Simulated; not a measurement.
# GaN (honeycomb bilayer): band gap by G0W0 on PBE, part 2 of 2

How far does one-shot GW move the PBE gap of GaN (honeycomb bilayer)?

PBE, then G0W0 on it, plane waves, PAW. Known limits of the many-body steps: finite bands, screening cutoff and k mesh; no spin-orbit coupling in G0W0; d shells not analysed.

So far. Step 2 (The PBE band structure): Over mesh and path the gap is 1.697 eV, from k = (0.333, 0.333, 0.000) to k = Γ. The least direct gap found is 2.124 eV, at k = Γ. The program's warnings for this run: xc potential rough in thin density. Step 3 (One-shot GW): Over 6 of 7 irreducible mesh points the G0W0 gap is 3.196 eV, from k = (0.333, 0.333, 0.000) to k = Γ. The PBE gap of this run on the mesh is 1.696 eV.

## 4. Spin-orbit coupling

This run has two-component orbitals with spin-orbit coupling.

This step: DFT, PBE with spin-orbit coupling, plane waves, PAW; PAW set soft_1.

Contents of input.yaml:

```yaml
crystal:
  lattice:
    - [3.2040127423, 0.0, 0.0]
    - [-1.6020063712, 2.7747564289, 0.0]
    - [0.0, 0.0, 31.1]
  atoms:
    - { symbol: Ga, position: [0.3333333333, 0.6666666667, 0.4367666773] }
    - { symbol: "N", position: [0.6666666667, 0.3333333333, 0.4364445185] }
    - { symbol: Ga, position: [0.3333333333, 0.6666666667, 0.5632333227] }
    - { symbol: "N", position: [0.6666666667, 0.3333333333, 0.5635554815] }
  periodic: [true, true, false]
kpoints:
  mp_grid: { grid: [9, 9, 1] }
  band_path:
    path: [[0.0, 0.0, 0.0], [0.5, 0.0, 0.0], [0.3333333333, 0.3333333333, 0.0]]
    npoints: 1
hamiltonian:
  xc: pbe
  pseudopotentials: { kind: paw_fr, paw: { folder: soft_1 } }
scf:
  occupations: { method: fixed }
  n_extra_bands: 10
magnetization:
  noncollinear: true
  spin_orbit: true
output:
  eigenvalues: true
  write_density: true
  write_potential: true
  elf: true
  volumetric_format: npy
```

The run is started by

```bash
$ dft run input.yaml --threads 4 --pin off --max-ram 17510MiB --backend cpu --events-out ev --progress --plain --runs-dir out
```

Numbers of over 12 decimals in the logs are rounded to 6 here.

The log of the run:

```text
[...]
non-collinear run that drives no moment, with spin-orbit: no starting moment large enough to seed its density (crystal.atoms[].spin), no starting occupations that ask for one, no magnetisation constraint and no magnetic field, so the semilocal B_xc is pinned to zero
Crystal: 4 atoms, lattice volume = 276.490 Å³
Basis set: ecut = 420 eV, 5455 PW (Γ)
Bands: 46, of which v1, the nominal top of the filled ones, is band 36 counted from 1 (35 counted from 0)
Symmetry: 12 space group operations + 12 with time reversal
[...]
k-points: 12 of 81 (time reversal used)
Projection manifold: j_resolved (fully-relativistic pseudo-atomic orbitals)
[...]
SCF iter   1: F=—  HF=-8340.034279 eV  |F-HF|=—  |Δ(HF+E_count)|=         —  Δρ=7.50e-2  dr2=1.99e1  dr2_m=0.00e0 (ungated)  ethr=3.10e-3  |M|=0.00e0 ∫|m|=0.00e0 μB  |m|>n=0.0e0 m-floor=0.0e0 τ_xc=0.0e0  β_m=0.30  ⟨swp⟩=6.4  Hψ=2804  notcnv=0  defer=60
[...]
spin=Noncollinear: Resta preconditioning applied to the charge; magnetization (m_x, m_y, m_z) channels mix plain (no charge-response kernel on spin).
SCF iter   2: F=—  HF=-8334.856636 eV  |F-HF|=—  |Δ(HF+E_count)|=    5.18e0  Δρ=2.33e-2  dr2=1.53e0  dr2_m=0.00e0 (ungated)  ethr=3.10e-3  |M|=0.00e0 ∫|m|=0.00e0 μB  |m|>n=0.0e0 m-floor=0.0e0 τ_xc=0.0e0  β_m=0.34  ⟨swp⟩=4.2  Hψ=1384  notcnv=0  defer=67
[...]
SCF iter   9: F=-8334.558929 eV  HF=-8334.558929 eV  |F-HF|=6.20e-9  |Δ(HF+E_count)|=   2.86e-7  Δρ=2.21e-6  dr2=1.75e-8  dr2_m=0.00e0 (ungated)  ethr=2.78e-10  |M|=0.00e0 ∫|m|=0.00e0 μB  |m|>n=0.0e0 m-floor=0.0e0 τ_xc=0.0e0  ⟨swp⟩=32.7  Hψ=4239  notcnv=0
SCF 1 converged in 9 iterations: F = -8334.558929 eV  dr2 = 1.75e-8
[...]
SCF converged after 9 iterations
Magnetization: |M| = 0.0000 μB,  M = (+0.0000, +0.0000, +0.0000) μB
Absolute magnetization: 0.0000 μB (∫|m|)
  site 0: m = (+0.0000, +0.0000, +0.0000) μB, |m| = 0.0000 μB  (R = 0.76 Å)
  site 1: m = (+0.0000, +0.0000, +0.0000) μB, |m| = 0.0000 μB  (R = 0.76 Å)
  site 2: m = (+0.0000, +0.0000, +0.0000) μB, |m| = 0.0000 μB  (R = 0.76 Å)
  site 3: m = (+0.0000, +0.0000, +0.0000) μB, |m| = 0.0000 μB  (R = 0.76 Å)
Free energy (F): -8334.558929 eV
[...]
Internal energy: -8334.558929 eV  (E = F + TS)
E sigma→0 (E₀):  -8334.558929 eV
Fermi energy:    -5.174895 eV
[...]
--- Band table (eV; the first three rows and the last of 12) ---
  k-point 0: bands = [... 32 lower, -5.6109, -5.6109, -5.5992, -5.5992, -3.4805, -3.4805, -2.5373, -2.5373, ... 6 higher]
  k-point 1: bands = [... 32 lower, -5.8706, -5.8706, -5.8505, -5.8505, -2.7355, -2.7355, -1.8433, -1.8433, ... 6 higher]
  k-point 2: bands = [... 32 lower, -6.4444, -6.4444, -6.4198, -6.4198, -1.7050, -1.7050, -0.8650 (-0.8650°), -0.8650 (-0.8650°), ... 6 higher]
  k-point 11: bands = [... 32 lower, -5.4854, -5.4781, -5.1819, -5.1749, -1.0432, -1.0419, 0.4521, 0.4539, ... 6 higher]
  ° read free of the cell's end (the report's vacuum.weakly_bound_levels)
```

It took 34 s on 4 threads of Arm Neoverse N1, shared host; peak memory 1.4 GiB; 2.1 min of CPU time.

This step gave:

- gap: 1.694 eV
- valence top at: K
- conduction bottom at: Γ
- least direct gap: 2.119 eV
- cell height: 31.1 Å
- thickness between outer atoms: 3.953 Å
- ionisation potential (top face): 5.175 eV
- electron affinity (top face): 3.480 eV

Over mesh and listed points the gap is 1.694 eV, from k = (0.333, 0.333, 0.000) to k = Γ. The least direct gap found is 2.119 eV, at k = Γ. PBE+SOC against PBE: 1.694 − 1.697 = −0.003 eV, with the same mesh, set of files (read in its fully relativistic form for the spin-orbit run) and cutoff, and both edges at the same k points. The spin-orbit run sees mesh and listed points alone, so its gap is an upper bound: the coupling can move an edge off these points, the more so as this crystal has no centre of inversion, and the change over the zone, its sign included where it is small, is not known. The program's warnings for this run: xc potential rough in thin density.

## 5. Side by side

Each gap is the least one over the points named; times are wall times on shared hosts, not benchmarks. A G0W0 time includes the run's own self-consistent start. Runs with listed points see these and the mesh alone, so an edge that moves elsewhere is missed. Rows marked * are further runs, not shown as steps, whose inputs differ from the G0W0 step on the same start in the columns given; solver thresholds can differ too.

| level | mesh | files, cutoff | bands summed, screening | points | gap (eV) | valence top | conduction bottom | least direct gap (eV) | time |
| --- | --- | --- | --- | --- | --- | --- | --- | --- | --- |
| PBE | 9×9×1 | soft_1 PAW, 420 eV | - | mesh and path | 1.697 | (0.333, 0.333, 0.000) | Γ | 2.124 | 8.3 s |
| PBE+SOC | 9×9×1 | soft_1 PAW, 420 eV | - | mesh and listed points | 1.694 | (0.333, 0.333, 0.000) | Γ | 2.119 | 34 s |
| G0W0@PBE* | 6×6×1 | soft_1 PAW, 420 eV | 182, 41 eV | 6 of 7 irreducible mesh points | 3.047 | (0.333, 0.333, 0.000) | Γ | 3.489 | 58 s |
| G0W0@PBE | 6×6×1 | soft_1 PAW, 420 eV | 425, 75 eV | 6 of 7 irreducible mesh points | 3.196 | (0.333, 0.333, 0.000) | Γ | 3.680 | 4.9 min |

## 6. What came out

```json
{
 "PBE gap over mesh and path": "1.697 eV, from k = (0.333, 0.333, 0.000) to k = Γ",
 "G0W0@PBE gap over 6 of 7 irreducible mesh points": "3.196 eV, from k = (0.333, 0.333, 0.000) to k = Γ",
 "PBE+SOC gap over mesh and listed points": "1.694 eV",
 "GW settings": "6×6×1 mesh, 407 empty bands, screening to 75 eV, PAW set soft_1 files",
 "known limits": "finite bands, screening cutoff and k mesh; no spin-orbit coupling in G0W0; d shells not analysed"
}
```

In words: Over 6 of 7 irreducible mesh points the G0W0 gap is 3.196 eV, from k = (0.333, 0.333, 0.000) to k = Γ. The PBE gap of this run on the mesh is 1.696 eV. The two states that bound the G0W0 gap lie that far apart at the start, so the correction of the gap is 3.196 − 1.696 = +1.500 eV. The valence state moves by −5.868 − (−5.173) = −0.695 eV and the conduction state by −2.672 − (−3.477) = +0.805 eV, on the run's own scale; with 182 bands the edge states move by −0.502 and +0.849 eV, so the split between the edges depends on the bands and cutoff. Both edges that PBE shows over mesh and path lie at k points where levels were corrected. Levels at other points were not corrected, so a lower G0W0 gap elsewhere in the zone is not ruled out. From 182 bands and 41 eV to 425 bands and 75 eV the gap moves by 3.196 − 3.047 = +0.149 eV; bands and screening cutoff rise together, so their parts are not told apart. Two runs can't test a law of convergence, so the limit is not known. PBE+SOC against PBE: 1.694 − 1.697 = −0.003 eV, with the same mesh, set of files (read in its fully relativistic form for the spin-orbit run) and cutoff, and both edges at the same k points. The spin-orbit run sees mesh and listed points alone, so its gap is an upper bound: the coupling can move an edge off these points, the more so as this crystal has no centre of inversion, and the change over the zone, its sign included where it is small, is not known. What spin-orbit coupling does to the G0W0 levels was not computed, so no sum with the G0W0 gap is formed. The G0W0 runs are scalar-relativistic. One-shot GW is known to converge slowly in bands for compounds with shallow d shells. The cell holds Ga; the filling of the d shell and its place against the gap were not analysed here. No pair of G0W0 runs that differ in the mesh alone is shown (6×6×1 is a supercell whose nearest images lie 19 Å apart), so the error from the mesh is not known here. G0W0 is shown with one set of atomic data (soft_1 PAW), so the error from the files is not known here.

[Paths, hosts, dates, memory and timing lines, banners, echoed tables and standing remarks are left out of the program output.]

[Logs are printed without paths, hosts, clocks, repeated set-up lines and the standing remarks that a program may print on its own settings, such as how far it seeks lower states.]

[Runs of the session that timed out or met a known fault of the program may be left out.]

[Cells called generated may have been cut or substituted from an entry of the Crystallography Open Database or the Materials Project.]

[Hosts, paths, dates, database ids (printed as entryN), source tags and the programs' standing remarks are cut or masked in the printed files.]
